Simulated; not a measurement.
# Calculated records

## CdH2S2, from a guessed structure to a relaxed one

The structure is trigonal, space group P-3m1 (No. 164). Conventional cell: a = 4.124 Å, b = 4.124 Å, c = 5.657 Å, α = 90.00°, β = 90.00°, γ = 120.00°. Cd has 6 S at 2.69 Å nearest. Nearest to S lie 1 H at 1.36 Å and 3 Cd at 2.69 Å. Nearest to H lie 1 S at 1.36 Å. Farther neighbours and most contacts between anions are not listed.

```
Cd S H
1.0
     4.12429    0.00000    0.00000
    -2.06214    3.57174    0.00000
     0.00000    0.00000    5.65714
Cd S H
1 2 2
Direct
  0.00000 0.00000 0.00000
  0.33333 0.66667 0.22058
  0.66667 0.33333 0.77942
  0.33333 0.66667 0.46151
  0.66667 0.33333 0.53849
```

```
method               : DFT, PBEsol, plane-wave PAW, default files, scalar-relativistic, no spin, cell and ions relaxed at zero pressure
program              : unnamed code
settings             : cutoff 420 eV, 8×8×5 k-mesh, Fermi-Dirac occupations, smearing width 0.05 eV
cost                 : 1 run, 6.7 s in all on 4 threads of Arm Neoverse V2, shared host (the runs of this entry)
space group, relaxed : P-3m1
conventional cell    : a = 4.124, b = 4.124, c = 5.657 Å; α = 90.0°, β = 90.0°, γ = 120.0°
volume per atom      : 16.67 Å³ (guess 16.32)
```

CdH2S2 relaxes to P-3m1 with a = 4.124, b = 4.124 and c = 5.657 Å. The guessed volume was 2 % too small.

[Logs are printed without paths, hosts, clocks, repeated set-up lines and the standing remarks that a program may print on its own settings, such as how far it seeks lower states.]

[Hosts, paths, dates, database ids (printed as entryN), source tags and the programs' standing remarks are cut or masked in the printed files.]
